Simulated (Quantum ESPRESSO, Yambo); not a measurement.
ZrS2 (1T monolayer), treated twice.

The cell holds 3 atoms: 1 Zr and 2 S. Its edges and angles: a = 3.686 Å, b = 3.686 Å, c = 16.000 Å, α = 90.0°, β = 90.0°, γ = 120.0°. Vacuum lies along c.

```
Zr S
1.0
     3.68568    0.00000    0.00000
    -1.84284    3.19189    0.00000
     0.00000    0.00000   16.00000
Zr S
1 2
Direct
  0.00000 0.00000 0.50000
  0.33333 0.66667 0.59053
  0.66667 0.33333 0.40947
```

The structure was relaxed with PBE. The runs that relaxed it are not among those shown.

The first (Yambo, G0W0 on PBE, norm-conserving files, 6×6×1 mesh, 181 bands, screening to 142.9 eV, Godby-Needs plasmon pole) moved the gap on the mesh from 1.20 eV to 2.68 eV.

What gap does the second give (Yambo, one-shot Hartree-Fock on PBE, norm-conserving files, 6×6×1 mesh, 181 bands, static)?

8.11 eV, that is +5.43 eV from the first. Without screening, exchange opens the gap far too much.

The many-body steps are scalar-relativistic: spin-orbit coupling is not in them.

Wall times in the study that this comes from, which may hold more runs than are used here (ZrS2, 3 atoms, cutoff 58 Ry), all on 8 MPI ranks of Intel Xeon 6975P-C (Granite Rapids), shared host:

| program | run | level | k-mesh | bands | wall time |
| --- | --- | --- | --- | --- | --- |
| Quantum ESPRESSO's pw.x | SCF | PBE | 9×9×1 | – | 13 s |
| Quantum ESPRESSO's pw.x | states at fixed density | PBE | 6×6×1 | 376 | 51 s |

Each time is that of one step. Some steps read the files of earlier runs, which need not all be listed here.

[Paths, hosts, dates, memory and timing lines, banners, echoed tables and standing remarks are left out of the program output.]

[Logs are printed without paths, hosts, clocks, repeated set-up lines and the standing remarks that a program may print on its own settings, such as how far it seeks lower states.]

[Runs of the session that timed out or met a known fault of the program may be left out.]

[Hosts, paths, dates, database ids (printed as entryN), source tags and the programs' standing remarks are cut or masked in the printed files.]

[This study's Quantum ESPRESSO runs used version 7.5.]
